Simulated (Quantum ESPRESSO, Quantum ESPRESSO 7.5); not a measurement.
# 1T-CdCl2, 1 layer: cutoff convergence

Aim: how far one choice must go before the vacuum level and the energy of 1T-CdCl2, 1 layer stand still, and what it costs.

Program: Quantum ESPRESSO 7.5. Level of theory: plane-wave DFT, PBE, PseudoDojo norm-conserving pseudopotentials. Results are calculated unless marked as measured.

## (1) The starting structure

The cell holds 3 atoms: 2 Cl and 1 Cd. Cell: a = 3.910 Å, b = 3.910 Å, c = 18.789 Å, α = 90.0°, β = 90.0°, γ = 120.0°. It derives from CdCl2. Vacuum lies along c.

## (2) Self-consistent run: ecutwfc 141 Ry, ecutrho 564 Ry

The first run is the reference of the series.

c0.in

```
&control
  prefix = 'c0'
  outdir = './out'
  pseudo_dir = './pseudo'
  calculation = 'scf'
  tprnfor = .true.
/
&system
  ibrav = 0
  nat = 3
  ntyp = 2
  ecutwfc = 141
  ecutrho = 564
  occupations = 'smearing'
  smearing = 'fd'
  degauss = 0.004
  assume_isolated = 'esm'
  esm_bc = 'bc1'
/
&electrons
  conv_thr = 1e-07
  mixing_beta = 0.4
  electron_maxstep = 120
  mixing_mode = 'local-TF'
/
ATOMIC_SPECIES
  Cl  35.4500  Cl.dojo-sr-pbe-0.4.1-standard.upf
  Cd  112.4140  Cd.dojo-sr-pbe-0.4.1-standard.upf
CELL_PARAMETERS angstrom
  3.91000000000000 0.00000000000000 0.00000000000000
  -1.95500000000000 3.38615932879715 0.00000000000000
  0.00000000000000 0.00000000000000 18.78885438199983
ATOMIC_POSITIONS crystal
  Cl  0.666666666667 0.333333333333 -0.047604136624
  Cd  0.000000000000 0.000000000000 0.000000000000
  Cl  0.333333333333 0.666666666667 0.047604136624
K_POINTS automatic
  6 6 1 0 0 0
```

Launch:

```
$ OMP_NUM_THREADS=1 mpirun -n 4 pw.x -nk 2 -in c0.in > c0.out
```

The log of the run:

```text
Program PWSCF v.7.5 starts
[citation notice left out]

     Parallel version (MPI & OpenMP), running on       4 processor cores
     Number of MPI processes:                 4
     Threads/MPI process:                     1

     MPI processes distributed on     1 nodes
[...]
Current dimensions of program PWSCF are:
     Max number of different atomic species (ntypx) = 10
     Max number of k-points (npk) =  40000
     Max angular momentum in pseudopotentials (lmaxx) =  4
     Message from routine setup:
     using ibrav=0 with symmetry is DISCOURAGED, use correct ibrav instead

     K-points division:     npool     =       2
     R & G space division:  proc/nbgrp/npool/nimage =       2
     Subspace diagonalization in iterative solution of the eigenvalue problem:
     a serial algorithm will be used

     Parallelization info
     --------------------
     sticks:   dense  smooth     PW     G-vecs:    dense   smooth      PW
     Min        1053    1053    291               189761   189761   27373
     Max        1054    1054    292               189786   189786   27386
     Sum        2107    2107    583               379547   379547   54759

     Using Slab Decomposition

     bravais-lattice index     =            0
     lattice parameter (alat)  =       7.3888  a.u.
     unit-cell volume          =    1678.7308 (a.u.)^3
     number of atoms/cell      =            3
     number of atomic types    =            2
     number of electrons       =        34.00
     number of Kohn-Sham states=           21
     kinetic-energy cutoff     =     141.0000  Ry
     charge density cutoff     =     564.0000  Ry
     scf convergence threshold =      1.0E-07
     mixing beta               =       0.4000
     number of iterations used =            8  local-TF  mixing
     Exchange-correlation= PBE
                           (   1   4   3   4   0   0   0)

     Effective Screening Medium Method
     =================================
     Boundary Conditions: Vacuum-Slab-Vacuum
     total charge in unit cell        =   0.0000
     grid points for fit at edges     =        4

     celldm(1)=   7.388829  celldm(2)=   0.000000  celldm(3)=   0.000000
     celldm(4)=   0.000000  celldm(5)=   0.000000  celldm(6)=   0.000000

     crystal axes: (cart. coord. in units of alat)
               a(1) = (   1.000000   0.000000   0.000000 )
               a(2) = (  -0.500000   0.866025   0.000000 )
               a(3) = (   0.000000   0.000000   4.805334 )

     reciprocal axes: (cart. coord. in units 2 pi/alat)
               b(1) = (  1.000000  0.577350 -0.000000 )
               b(2) = (  0.000000  1.154701  0.000000 )
               b(3) = (  0.000000 -0.000000  0.208102 )

     PseudoPot. # 1 for Cl read from file:
     ./pseudo/Cl.dojo-sr-pbe-0.4.1-standard.upf
     Pseudo is Norm-conserving + core correction, Zval =  7.0
     Generated using ONCVPSP code by D. R. Hamann
     Using radial grid of 1028 points,  6 beta functions with:
                l(1) =   0
                l(2) =   0
                l(3) =   1
                l(4) =   1
                l(5) =   2
                l(6) =   2

     PseudoPot. # 2 for Cd read from file:
     ./pseudo/Cd.dojo-sr-pbe-0.4.1-standard.upf
     Pseudo is Norm-conserving + core correction, Zval = 20.0
     Generated using ONCVPSP code by D. R. Hamann
     Using radial grid of 1368 points,  6 beta functions with:
                l(1) =   0
                l(2) =   0
                l(3) =   1
                l(4) =   1
                l(5) =   2
                l(6) =   2

     atomic species   valence    mass     pseudopotential
     Cl                7.00    35.45000     Cl( 1.00)
     Cd               20.00   112.41400     Cd( 1.00)

     12 Sym. Ops., with inversion, found

   Cartesian axes

     site n.     atom                  positions (alat units)
         1        Cl     tau(   1) = (   0.5000000   0.2886751  -0.2287538  )
         2        Cd     tau(   2) = (   0.0000000   0.0000000   0.0000000  )
         3        Cl     tau(   3) = (  -0.0000000   0.5773503   0.2287538  )

     number of k points=     7  Fermi-Dirac smearing, width (Ry)=  0.0040
                       cart. coord. in units 2pi/alat
        k(    1) = (   0.0000000   0.0000000   0.0000000), wk =   0.0555556
        k(    2) = (   0.0000000   0.1924501   0.0000000), wk =   0.3333333
        k(    3) = (   0.0000000   0.3849002   0.0000000), wk =   0.3333333
        k(    4) = (   0.0000000  -0.5773503   0.0000000), wk =   0.1666667
        k(    5) = (   0.1666667   0.2886751   0.0000000), wk =   0.3333333
        k(    6) = (   0.1666667   0.4811252   0.0000000), wk =   0.6666667
        k(    7) = (   0.3333333   0.5773503   0.0000000), wk =   0.1111111

     Dense  grid:   379547 G-vectors     FFT dimensions: (  60,  60, 270)

     Estimated max dynamical RAM per process >     261.34 MB

     Estimated total dynamical RAM >     952.69 MB

     Initial potential from superposition of free atoms

     starting charge      33.9997, renormalised to      34.0000

     negative rho (up, down):  5.237E-06 0.000E+00
     Starting wfcs are   18 randomized atomic wfcs +    3 random wfcs

     total cpu time spent up to now is        1.8 secs

     per-process dynamical memory:   139.4 Mb

     Self-consistent Calculation

     iteration #  1     ecut=   141.00 Ry     beta= 0.40
     Davidson diagonalization with overlap
     ethr =  1.00E-02,  avg # of iterations = 15.1

     Threshold (ethr) on eigenvalues was too large:
     Diagonalizing with lowered threshold

     Davidson diagonalization with overlap
     c_bands:  1 eigenvalues not converged
     ethr =  4.53E-04,  avg # of iterations = 13.9

     total cpu time spent up to now is       14.2 secs

     total energy              =    -416.35483020 Ry
     estimated scf accuracy    <       0.14670826 Ry

     iteration #  2     ecut=   141.00 Ry     beta= 0.40
[...]
total energy              =    -416.30720159 Ry
     estimated scf accuracy    <       0.08097347 Ry

     iteration #  3     ecut=   141.00 Ry     beta= 0.40
[...]
c_bands:  1 eigenvalues not converged
     c_bands:  1 eigenvalues not converged
     c_bands:  1 eigenvalues not converged
[...]
total energy              =    -416.35616904 Ry
     estimated scf accuracy    <       0.01482007 Ry

     iteration #  4     ecut=   141.00 Ry     beta= 0.40
[...]
c_bands:  1 eigenvalues not converged
[...]
c_bands:  2 eigenvalues not converged
     c_bands:  2 eigenvalues not converged
     c_bands:  1 eigenvalues not converged
[...]
negative rho (up, down):  6.459E-04 0.000E+00

[...]
total energy              =    -416.35851412 Ry
     estimated scf accuracy    <       0.00122291 Ry

     iteration #  8     ecut=   141.00 Ry     beta= 0.40
[...]
c_bands:  3 eigenvalues not converged
     c_bands:  2 eigenvalues not converged
     c_bands:  2 eigenvalues not converged
     c_bands:  1 eigenvalues not converged
[...]
negative rho (up, down):  7.846E-04 0.000E+00

[...]
total energy              =    -416.35961414 Ry
     estimated scf accuracy    <       0.00038791 Ry

     iteration #  9     ecut=   141.00 Ry     beta= 0.40
[...]
c_bands:  3 eigenvalues not converged
     c_bands:  2 eigenvalues not converged
     c_bands:  2 eigenvalues not converged
     c_bands:  1 eigenvalues not converged
[...]
negative rho (up, down):  8.178E-04 0.000E+00

[...]
total energy              =    -416.35976602 Ry
     estimated scf accuracy    <       0.00034847 Ry

     iteration # 10     ecut=   141.00 Ry     beta= 0.40
[...]
negative rho (up, down):  7.842E-04 0.000E+00

[...]
total energy              =    -416.35977603 Ry
     estimated scf accuracy    <       0.00034915 Ry

     iteration # 11     ecut=   141.00 Ry     beta= 0.40
[...]
negative rho (up, down):  6.407E-04 0.000E+00

[...]
total energy              =    -416.35965281 Ry
     estimated scf accuracy    <       0.00035635 Ry

     iteration # 12     ecut=   141.00 Ry     beta= 0.40
[...]
c_bands:  1 eigenvalues not converged
[...]
negative rho (up, down):  5.679E-04 0.000E+00

[...]
total energy              =    -416.35958387 Ry
     estimated scf accuracy    <       0.00015383 Ry

     iteration # 13     ecut=   141.00 Ry     beta= 0.40
[...]
negative rho (up, down):  4.642E-04 0.000E+00

[...]
total energy              =    -416.35964001 Ry
     estimated scf accuracy    <       0.00001089 Ry

     iteration # 14     ecut=   141.00 Ry     beta= 0.40
[...]
negative rho (up, down):  4.113E-04 0.000E+00

[...]
total energy              =    -416.35967646 Ry
     estimated scf accuracy    <       0.00001876 Ry

     iteration # 15     ecut=   141.00 Ry     beta= 0.40
[...]
negative rho (up, down):  2.616E-04 0.000E+00

[...]
total energy              =    -416.35967964 Ry
     estimated scf accuracy    <       0.00001031 Ry

     iteration # 16     ecut=   141.00 Ry     beta= 0.40
[...]
negative rho (up, down):  1.737E-04 0.000E+00

[...]
total energy              =    -416.35967737 Ry
     estimated scf accuracy    <       0.00000681 Ry

     iteration # 17     ecut=   141.00 Ry     beta= 0.40
[...]
negative rho (up, down):  4.915E-05 0.000E+00

[...]
total energy              =    -416.35967985 Ry
     estimated scf accuracy    <       0.00000321 Ry

     iteration # 18     ecut=   141.00 Ry     beta= 0.40
[...]
c_bands:  1 eigenvalues not converged
[...]
negative rho (up, down):  1.068E-05 0.000E+00

[...]
total energy              =    -416.35968737 Ry
     estimated scf accuracy    <       0.00000236 Ry

     iteration # 19     ecut=   141.00 Ry     beta= 0.40
[...]
negative rho (up, down):  2.159E-05 0.000E+00

[...]
total energy              =    -416.35968846 Ry
     estimated scf accuracy    <       0.00000169 Ry

     iteration # 20     ecut=   141.00 Ry     beta= 0.40
[...]
negative rho (up, down):  1.973E-05 0.000E+00

[...]
total energy              =    -416.35968832 Ry
     estimated scf accuracy    <       0.00000077 Ry

     iteration # 21     ecut=   141.00 Ry     beta= 0.40
[...]
negative rho (up, down):  2.312E-05 0.000E+00

[...]
total energy              =    -416.35968823 Ry
     estimated scf accuracy    <       0.00000060 Ry

     iteration # 22     ecut=   141.00 Ry     beta= 0.40
[...]
negative rho (up, down):  2.740E-05 0.000E+00

[...]
total energy              =    -416.35968801 Ry
     estimated scf accuracy    <       0.00000023 Ry

     iteration # 23     ecut=   141.00 Ry     beta= 0.40
[...]
End of self-consistent calculation

          k = 0.0000 0.0000 0.0000 ( 47295 PWs)   bands (ev):

  -107.6024 -68.7374 -68.6761 -68.6761 -22.4625 -20.2763 -14.8451 -14.8451
   -13.8267 -13.6475 -13.6475  -9.3612  -8.5708  -8.5708  -8.2355  -7.6597
    -7.6597  -2.9014  -0.7885  -0.2589  -0.2335

          k = 0.0000 0.1925 0.0000 ( 47392 PWs)   bands (ev):

  -107.6024 -68.7373 -68.6765 -68.6762 -22.2730 -20.4436 -14.7167 -14.5225
   -13.8221 -13.6763 -13.6633 -10.1025  -9.2390  -9.2168  -8.1309  -7.4597
    -7.2938  -2.0925  -0.6991  -0.2160   0.1857

          k = 0.0000 0.3849 0.0000 ( 47462 PWs)   bands (ev):

  -107.6024 -68.7373 -68.6773 -68.6764 -21.8031 -20.8061 -14.4492 -14.1562
   -13.7656 -13.6398 -13.5050 -11.2836 -10.2205 -10.0698  -7.9384  -7.5340
    -6.9375  -1.4573  -0.4586   0.6128   1.3358

          k = 0.0000-0.5774 0.0000 ( 47494 PWs)   bands (ev):

  -107.6024 -68.7372 -68.6777 -68.6765 -21.3835 -21.1388 -14.3272 -14.3211
   -13.6263 -13.5624 -13.1999 -11.5316 -10.7095 -10.6950  -7.9893  -7.4787
    -6.8116  -1.5097   0.0724   1.7164   1.7718

          k = 0.1667 0.2887 0.0000 ( 47484 PWs)   bands (ev):

  -107.6024 -68.7373 -68.6770 -68.6764 -21.9445 -20.6964 -14.5001 -14.1089
   -13.8683 -13.6754 -13.6053 -11.0882 -10.2347  -9.5071  -7.7831  -7.5147
    -7.2581  -1.3971  -0.3168   0.1157   0.9583

          k = 0.1667 0.4811 0.0000 ( 47467 PWs)   bands (ev):

  -107.6024 -68.7372 -68.6775 -68.6767 -21.4837 -21.0250 -14.2679 -14.1325
   -13.7611 -13.5935 -13.3892 -11.8853 -10.6241 -10.1391  -8.2323  -7.2905
    -7.0116  -1.2035   0.4260   1.3918   1.9695

[...]
the Fermi energy is    -4.4025 ev

!    total energy              =    -416.35968762 Ry
     estimated scf accuracy    <       0.00000008 Ry
     smearing contrib. (-TS)   =      -0.00000000 Ry
     internal energy E=F+TS    =    -416.35968762 Ry

     The total energy is F=E-TS. E is the sum of the following terms:
     one-electron contribution =     290.33556314 Ry
     hartree contribution      =    -151.19222541 Ry
     xc contribution           =     -66.79784807 Ry
     ewald contribution        =    -488.70517728 Ry

     convergence has been achieved in  23 iterations

     Forces acting on atoms (cartesian axes, Ry/au):

     atom    1 type  1   force =    -0.00000000   -0.00000000   -0.15507171
     atom    2 type  2   force =     0.00000000    0.00000000    0.00000000
     atom    3 type  1   force =    -0.00000000   -0.00000000    0.15507171

     Total force =     0.219305     Total SCF correction =     0.000024

[...]
=------------------------------------------------------------------------------=
   JOB DONE.
=------------------------------------------------------------------------------=
[...]
```

Elapsed: 2.5 min, on 4 MPI ranks of Arm Neoverse V1, shared host; peak memory 1 GiB; 10 min of CPU time.

Numbers from this step:

```
free energy                                                    : -5664.8621 eV
Fermi energy                                                   : -4.402 eV
valence top, on the run's zero                                 : -6.812 eV
conduction bottom, on the run's zero                           : -2.901 eV
gap by band count                                              : 3.910 eV
vacuum line at the lower end of the cell, over the valence top : 6.812 eV
vacuum line at the upper end of the cell, over the valence top : 6.812 eV
```

Electrostatic potential energy of an electron; zero at the highest filled level of the SCF mesh. Table of potential energy, planar mean by z:

z (Å), potential energy, planar mean (eV) and a bar from the least value:
```
     -9.0        6.8 ##############################
     -8.5        6.8 ##############################
     -8.0        6.8 ##############################
     -7.5        6.8 ##############################
     -7.0        6.8 ##############################
     -6.5        6.8 ##############################
     -6.0        6.8 ##############################
     -5.5        6.8 ##############################
     -5.0        6.8 ##############################
     -4.5        6.8 ##############################
     -4.0        6.8 ##############################
     -3.5        6.8 ##############################
     -3.0        6.8 ##############################
     -2.5        6.6 ##############################
     -2.0        5.8 #############################
     -1.5        1.8 ########################
     -1.0       -8.1 #############
     -0.5      -10.9 #########
      0.0      -18.8 
      0.5      -10.9 #########
      1.0       -8.1 #############
      1.5        1.8 ########################
      2.0        5.8 #############################
      2.5        6.6 ##############################
      3.0        6.8 ##############################
      3.5        6.8 ##############################
      4.0        6.8 ##############################
      4.5        6.8 ##############################
      5.0        6.8 ##############################
      5.5        6.8 ##############################
      6.0        6.8 ##############################
      6.5        6.8 ##############################
      7.0        6.8 ##############################
      7.5        6.8 ##############################
      8.0        6.8 ##############################
      8.5        6.8 ##############################
      9.0        6.8 ##############################
```

The program's own clock; routines nest. Time by routine:

```
     routine  wall time (s)  calls
       PWSCF          149.8      1
   electrons          147.3      1
     c_bands          101.4     24
     cegterg          93.57     96
       h_psi          79.18   1012
        fftw          73.53  16104
    vloc_psi          69.44   1012
     mix_rho          30.14     24
        ffts          18.47   2730
    sum_band          11.56     24
  add_vuspsi           4.93   1012
      calbec           4.79   1028
h_psi:calbec           4.61   1012
    v_of_rho           3.76     24
```

The vacuum levels are read from the outermost 0.7 Å of the cell on either side.

The run needed 23 iterations to bring the estimated error under 1e-07 Ry; the largest force on any atom, held or free, is 3.99 eV/Å, so this geometry is far from relaxed and its levels are not those of the real material.

Inside the slab this potential holds the local part of the pseudopotentials, which can be repulsive at the nuclei; only its value in the vacuum has a meaning of its own.

(Part 1 of 3 ends here.)

[Logs are printed without paths, hosts, clocks, repeated set-up lines and the standing remarks that a program may print on its own settings, such as how far it seeks lower states.]

[Hosts, paths, dates, database ids (printed as entryN), source tags and the programs' standing remarks are cut or masked in the printed files.]

[Maps of the electrostatic potential energy from the unnamed code leave out the sawtooth potential of an applied field or a dipole correction, so their vacuum need not be flat; planar profiles and work functions include it.]
